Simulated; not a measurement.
# Thickness series of a Pt/BeO/Rh junction, part 2 of 5

Wanted: T(E), the conductance and its decay constant for Pt/BeO/Rh. The lower electrode is Pt fcc(111), the upper one Rh fcc(111); the barrier is BeO wurtzite(0001) (whole bilayers). In the first transport cell, after relaxation, the nearest pair of electrode and barrier is Pt–O at 2.21 Å, along the normal, at the lower face and Rh–Be at 2.49 Å, along the normal, at the upper one. All share a net of side 2.807 Å, which strains the lower electrode by +0.0 %, the upper one by +3.6 % and the barrier by +3.6 %, against typed lattice constants near PBE's. The first steps treat the bulk electrodes alone.

PBE DFT, plane waves, PAW files (the session's first sound run).

So far. Step 2 (Layer spacing of the electrode, electrode Pt fcc(111)): Little changed from the start: no atom moved by 0.005 Å and no cell edge by 0.1 %.

**4. Relaxing the interfaces**

System of this step: Pt/BeO/Rh. The cell holds 16 atoms: 4 Pt, 4 O, 4 Be and 4 Rh. Cell: a = 2.807 Å, b = 2.807 Å, c = 40.803 Å, α = 90.0°, β = 90.0°, γ = 120.0°. Vacuum lies along c.

The starting distances are typed guesses, too rough for a quantity that is exponential in distance. A short slab in vacuum serves: only the barrier and the layers next to it are taken over, and later cells can add or drop layers in the barrier's middle. The dipole correction removes the field that unlike faces would set up across the vacuum.

input.yaml

```yaml
crystal:
  lattice:
    - [2.807, 0.0, 0.0]
    - [-1.4035, 2.4309333084, 0.0]
    - [0.0, 0.0, 40.8032636478]
  atoms:
    - { symbol: Pt, position: [0.0, 0.0, 0.196062748] }
    - { symbol: Pt, position: [0.33333333, 0.66666667, 0.2522396964] }
    - { symbol: Pt, position: [0.66666667, 0.33333333, 0.3084166448] }
    - { symbol: Pt, position: [0.0, 0.0, 0.3645935931] }
    - { symbol: O, position: [0.0, 0.0, 0.4153248292] }
    - { symbol: Be, position: [0.33333333, 0.66666667, 0.4282561488] }
    - { symbol: O, position: [0.33333333, 0.66666667, 0.4678911692] }
    - { symbol: Be, position: [0.0, 0.0, 0.4808224888] }
    - { symbol: O, position: [0.0, 0.0, 0.5204575091] }
    - { symbol: Be, position: [0.33333333, 0.66666667, 0.5333888288] }
    - { symbol: O, position: [0.33333333, 0.66666667, 0.5730238491] }
    - { symbol: Be, position: [0.0, 0.0, 0.5859551687] }
    - { symbol: Rh, position: [0.0, 0.0, 0.6455092284] }
    - { symbol: Rh, position: [0.33333333, 0.66666667, 0.6983185696] }
    - { symbol: Rh, position: [0.66666667, 0.33333333, 0.7511279108] }
    - { symbol: Rh, position: [0.0, 0.0, 0.803937252] }
kpoints:
  mp_grid: { grid: [12, 12, 1] }
scf:
  occupations: { method: fermi_dirac, width: 0.1 }
  max_iter: 150
hamiltonian:
  xc: pbe
efield:
  axis: 3
  dipole_correction: true
relax:
  f_tol: 0.04
  max_steps: 60
output:
  forces: true
```

The run is started by

```sh
> dft run input.yaml --threads 4 --pin off --max-ram 10240MiB --backend cpu --events-out ev --progress --plain --runs-dir out
```

Numbers of over 12 decimals in the logs are rounded to 6 here.

The log of the run:

```text
[...]
Crystal: 16 atoms, lattice volume = 278.426 Å³
Basis set: ecut = 420 eV, 5489 PW (Γ), exchange–correlation on 40×40×576 points (8 copies of the dense FFT grid, shifted against one another)
Bands: 104, of which v1, the nominal top of the filled ones, is band 86 counted from 1 (85 counted from 0)
Symmetry: 6 space group operations
[...]
k-points: 19 of 144 (time reversal used)
[...]
SCF iter   1: F=—  HF=-78354.440501 eV  |F-HF|=—  |Δ(HF+E_count)|=         —  Δρ=5.85e-2  dr2=8.40e2  ethr=1.77e-3  p=-0.042 e·Å  D=-2.75e-2 V/Å  ΔV_dip=1.12 eV  dr2_dipole=1.05e3  V_vac-E_F(+/−)=5.45/4.32 eV  ⟨swp⟩=7.5  Hψ=8725  notcnv=0  defer=44
efield: sawtooth ramp at fractional position 0.9500 (placed from the atoms, in the widest stretch of the axis that holds none; the zero of the levels goes with the place), width 0.1000; the density the first Hamiltonian is built on has a dipole p = -0.042 e·Å; the dipole correction subtracts the counter field D = -2.75e-2 V/Å, which shifts the + side's vacuum level by +1.12 eV against the − side's; the planar-averaged density in the ramp window peaks in size at 1.7e-4 e/Å³
[...]
SCF iter   2: F=—  HF=-78353.901133 eV  |F-HF|=—  |Δ(HF+E_count)|=   5.39e-1  Δρ=7.00e-2  dr2=7.17e2  ethr=1.77e-3  p=0.040 e·Å  D=2.58e-2 V/Å  ΔV_dip=-1.05 eV  dr2_dipole=9.26e2  V_vac-E_F(+/−)=4.68/5.74 eV  ⟨swp⟩=2.4  Hψ=2523  notcnv=0  defer=93
[...]
SCF iter  11: F=-78352.366473 eV  HF=-78352.366482 eV  |F-HF|=9.05e-6  |Δ(HF+E_count)|=   3.00e-6  Δρ=1.80e-5  dr2=4.58e-6  ethr=2.33e-8  p=0.023 e·Å  D=1.53e-2 V/Å  ΔV_dip=-0.62 eV  dr2_dipole=4.70e-6  V_vac-E_F(+/−)=5.10/5.73 eV  ⟨swp⟩=3.6  Hψ=7824  notcnv=0
SCF 1 converged in 11 iterations: F = -78352.366473 eV  dr2 = 4.58e-6
[...]
relax step   1: F+E_penalty+E_count = -78352.36647309 eV  Δ(F+E_penalty+E_count) = +0.000e0 eV  max|allowed force component| = 1.485e0 eV/Å  Δτ_max = 0.0000 Å  (11 SCF iters, dr2 threshold 4.00e-5 eV, accepted)
[...]
SCF iter   1: F=—  HF=-78352.461328 eV  |F-HF|=—  |Δ(HF+E_count)|=         —  Δρ=7.88e-3  dr2=1.80e0  ethr=1.03e-3  p=0.023 e·Å  D=1.53e-2 V/Å  ΔV_dip=-0.62 eV  dr2_dipole=2.14e0  V_vac-E_F(+/−)=5.11/5.74 eV  ⟨swp⟩=1.1  Hψ=6512  notcnv=0  defer=98
efield: sawtooth ramp at fractional position 0.9500 (handed on by an earlier solve), width 0.1000; the density the first Hamiltonian is built on has a dipole p = 0.023 e·Å; the dipole correction subtracts the counter field D = 1.53e-2 V/Å, which shifts the + side's vacuum level by -0.62 eV against the − side's; the planar-averaged density in the ramp window peaks in size at 6.7e-6 e/Å³
[...]
SCF iter   2: F=—  HF=-78352.446053 eV  |F-HF|=—  |Δ(HF+E_count)|=   1.53e-2  Δρ=3.40e-3  dr2=7.18e-2  ethr=1.03e-3  p=0.021 e·Å  D=1.39e-2 V/Å  ΔV_dip=-0.57 eV  dr2_dipole=5.58e-2  V_vac-E_F(+/−)=5.09/5.66 eV  ⟨swp⟩=2.0  Hψ=2020  notcnv=0  defer=98
[...]
SCF iter   7: F=-78352.435189 eV  HF=-78352.435216 eV  |F-HF|=2.72e-5  |Δ(HF+E_count)|=   3.43e-6  Δρ=3.91e-5  dr2=2.84e-5  ethr=5.81e-8  p=0.025 e·Å  D=1.63e-2 V/Å  ΔV_dip=-0.67 eV  dr2_dipole=2.10e-6  V_vac-E_F(+/−)=5.08/5.74 eV  ⟨swp⟩=3.4  Hψ=7037  notcnv=0
SCF 2 converged in 7 iterations: F = -78352.435189 eV  dr2 = 2.84e-5
[...]
relax step   2: F+E_penalty+E_count = -78352.43518885 eV  Δ(F+E_penalty+E_count) = -6.872e-2 eV  max|allowed force component| = 6.148e-1 eV/Å  Δτ_max = 0.0803 Å  (7 SCF iters, dr2 threshold 1.00e-4 eV, accepted)
[...]
SCF iter   6: F=-78352.479792 eV  HF=-78352.479810 eV  |F-HF|=1.83e-5  |Δ(HF+E_count)|=   2.00e-6  Δρ=5.28e-5  dr2=2.23e-5  ethr=1.37e-8  p=0.024 e·Å  D=1.59e-2 V/Å  ΔV_dip=-0.65 eV  dr2_dipole=1.55e-6  V_vac-E_F(+/−)=5.08/5.73 eV  ⟨swp⟩=5.0  Hψ=7075  notcnv=0
SCF 3 converged in 6 iterations: F = -78352.479792 eV  dr2 = 2.23e-5
relax step   3: F+E_penalty+E_count = -78352.47979151 eV  Δ(F+E_penalty+E_count) = -4.460e-2 eV  max|allowed force component| = 3.088e-1 eV/Å  Δτ_max = 0.0477 Å  (6 SCF iters, dr2 threshold 2.36e-5 eV, accepted)
[...]
relax step   4: F+E_penalty+E_count = -78352.49226430 eV  Δ(F+E_penalty+E_count) = -1.247e-2 eV  max|allowed force component| = 3.113e-1 eV/Å  Δτ_max = 0.0535 Å  (7 SCF iters, dr2 threshold 1.64e-5 eV, accepted)
[...]
relax step   5: F+E_penalty+E_count = -78352.50032466 eV  Δ(F+E_penalty+E_count) = -8.060e-3 eV  max|allowed force component| = 5.084e-2 eV/Å  Δτ_max = 0.0403 Å  (6 SCF iters, dr2 threshold 2.45e-5 eV, accepted)
SCF iter   1: F=—  HF=-78352.500382 eV  |F-HF|=—  |Δ(HF+E_count)|=         —  Δρ=5.53e-4  dr2=5.17e-3  ethr=7.78e-6  p=0.024 e·Å  D=1.57e-2 V/Å  ΔV_dip=-0.64 eV  dr2_dipole=3.53e-4  V_vac-E_F(+/−)=5.08/5.73 eV  ⟨swp⟩=2.2  Hψ=3701  notcnv=0  defer=93
[...]
SCF iter   7: F=-78352.500593 eV  HF=-78352.500593 eV  |F-HF|=2.16e-8  |Δ(HF+E_count)|=   1.57e-7  Δρ=2.73e-6  dr2=8.93e-8  ethr=5.81e-11  p=0.024 e·Å  D=1.57e-2 V/Å  ΔV_dip=-0.64 eV  dr2_dipole=3.88e-9  V_vac-E_F(+/−)=5.08/5.73 eV  ⟨swp⟩=3.6  Hψ=7965  notcnv=0
SCF 6 converged in 7 iterations: F = -78352.500593 eV  dr2 = 8.93e-8
relax step   6: F+E_penalty+E_count = -78352.50059340 eV  Δ(F+E_penalty+E_count) = -2.687e-4 eV  max|allowed force component| = 3.167e-2 eV/Å  Δτ_max = 0.0071 Å  (7 SCF iters, accepted)
SCF converged after 7 iterations
Free energy (F): -78352.500593 eV
[...]
Internal energy: -78352.020805 eV  (E = F + TS)
E sigma→0 (E₀):  -78352.260699 eV
Entropy (-TS):   -0.479789 eV (-29.987 meV/atom)
Fermi energy:    9.145911 eV
Dipole field:    D = 0.015668 V/Å  (p = 0.024107 e·Å, saw-weighted, corrected)
Work function:   Φ+ = 5.0853 eV   Φ− = 5.7246 eV
Levels:          The Fermi level and band energies are counted from a zero that moves with the ramp; work functions are not
[...]
--- Forces (eV/Å), atoms counted from 1 ---
  atom   1  Pt     0.00000000     0.00000000     0.00004430
  atom   2  Pt     0.00000000     0.00000000    -0.00028323
  atom   3  Pt     0.00000000    -0.00000000    -0.00117538
  atom   4  Pt     0.00000000     0.00000000     0.00709935
  atom   5  O      0.00000000     0.00000000    -0.01450592
  atom   6  Be     0.00000000     0.00000000    -0.01576829
  atom   7  O     -0.00000000    -0.00000000     0.03167038
  atom   8  Be     0.00000000    -0.00000000    -0.00507750
  atom   9  O      0.00000000     0.00000000     0.00842254
  atom  10  Be     0.00000000     0.00000000     0.00132953
  atom  11  O      0.00000000    -0.00000000    -0.01914887
  atom  12  Be     0.00000000    -0.00000000     0.00437179
  atom  13  Rh     0.00000000    -0.00000000     0.00088260
  atom  14  Rh     0.00000000     0.00000000     0.00388899
  atom  15  Rh     0.00000000    -0.00000000     0.00034791
  atom  16  Rh    -0.00000000     0.00000000    -0.00214742
  max |Σ_I F_I| component: 4.92e-5 eV/Å
--- Relaxed structure (6 steps of the walk, 6 accepted, 0 SCFs on fresh bases) ---
  F+E_penalty+E_count = -78352.50059340 eV   max|allowed force component| = 3.167e-2 eV/Å
  atoms:
    - { symbol: Pt, position: [2.485946479599343e-17, -6.013708053499516e-17, 0.193371] }
    - { symbol: Pt, position: [0.333333, 0.666667, 0.250110] }
    - { symbol: Pt, position: [0.666667, 0.333333, 0.305860] }
    - { symbol: Pt, position: [2.5164014198369356e-17, -6.013708053499516e-17, 0.362185] }
    - { symbol: O, position: [2.88759021753859e-17, -6.013708053499516e-17, 0.416366] }
    - { symbol: Be, position: [0.333333, 0.666667, 0.426856] }
    - { symbol: O, position: [0.333333, 0.666667, 0.468549] }
    - { symbol: Be, position: [2.7158655804011147e-17, -6.013708053499516e-17, 0.480268] }
    - { symbol: O, position: [2.90981186179722e-17, -6.013708053499516e-17, 0.521705] }
    - { symbol: Be, position: [0.333333, 0.666667, 0.533433] }
    - { symbol: O, position: [0.333333, 0.666667, 0.575033] }
    - { symbol: Be, position: [2.836286382460153e-17, -6.013708053499516e-17, 0.586520] }
    - { symbol: Rh, position: [2.9849490929294595e-17, -6.013708053499516e-17, 0.647455] }
    - { symbol: Rh, position: [0.333333, 0.666667, 0.700159] }
    - { symbol: Rh, position: [0.666667, 0.333333, 0.752772] }
    - { symbol: Rh, position: [2.8558807363706506e-17, -6.013708053499516e-17, 0.804684] }
```

Wall time 60 s (4 threads of Arm Neoverse V2, shared host); peak memory 1.1 GiB.

This run has no spin polarisation, although Rh can carry a moment.

The steps of the relaxation:

| step | energy less that of the first step (eV) | largest force component (eV/Å) |
| --- | --- | --- |
| 1 | 0.0000 | 1.4846 |
| 2 | -0.0687 | 0.6148 |
| 3 | -0.1133 | 0.3088 |
| 4 | -0.1258 | 0.3113 |
| 5 | -0.1339 | 0.0508 |
| 6 | -0.1341 | 0.0317 |

Forces are held to the 6 operations that the run works with; a distortion that breaks them can't arise in this run.

The atoms that moved most (Å):

```csv
atom,dx,dy,dz,length
Pt1,0.000,0.000,-0.110,0.110
Pt3,0.000,0.000,-0.104,0.104
Pt4,0.000,0.000,-0.098,0.098
Pt2,0.000,0.000,-0.087,0.087
O11,0.000,0.000,0.082,0.082
Rh13,0.000,0.000,0.079,0.079
Rh14,0.000,0.000,0.075,0.075
Rh15,0.000,0.000,0.067,0.067
```

The relaxed structure:

```cif
data_structure
_symmetry_space_group_name_H-M 'P 1'
_symmetry_Int_Tables_number 1
_cell_length_a 2.8070
_cell_length_b 2.8070
_cell_length_c 40.8033
_cell_angle_alpha 90.000
_cell_angle_beta 90.000
_cell_angle_gamma 120.000
_cell_volume 278.43
loop_
_atom_site_label
_atom_site_type_symbol
_atom_site_fract_x
_atom_site_fract_y
_atom_site_fract_z
_atom_site_occupancy
Pt1 Pt 0.00000 0.00000 0.19337 1
Pt2 Pt 0.33333 0.66667 0.25011 1
Pt3 Pt 0.66667 0.33333 0.30586 1
Pt4 Pt 0.00000 0.00000 0.36218 1
O5 O 0.00000 0.00000 0.41637 1
Be6 Be 0.33333 0.66667 0.42686 1
O7 O 0.33333 0.66667 0.46855 1
Be8 Be 0.00000 0.00000 0.48027 1
O9 O 0.00000 0.00000 0.52171 1
Be10 Be 0.33333 0.66667 0.53343 1
O11 O 0.33333 0.66667 0.57503 1
Be12 Be 0.00000 0.00000 0.58652 1
Rh13 Rh 0.00000 0.00000 0.64746 1
Rh14 Rh 0.33333 0.66667 0.70016 1
Rh15 Rh 0.66667 0.33333 0.75277 1
Rh16 Rh 0.00000 0.00000 0.80468 1
```

This step gave:

| Quantity | Value |
| --- | --- |
| free energy | -78352.5006 eV |
| Fermi energy | 9.146 eV |
| work function, upper face | 5.085 eV |
| work function, lower face | 5.725 eV |
| dipole moment | 0.02411 e·Å |
| dipole field | 0.01567 V/Å |

The largest force component on a free atom ends at 0.032 eV/Å. The work functions of the outer faces are 5.72 and 5.09 eV.

(Part 2 of 5 ends here.)

[Logs are printed without paths, hosts, clocks, repeated set-up lines and the standing remarks that a program may print on its own settings, such as how far it seeks lower states.]

[Hosts, paths, dates, database ids (printed as entryN), source tags and the programs' standing remarks are cut or masked in the printed files.]
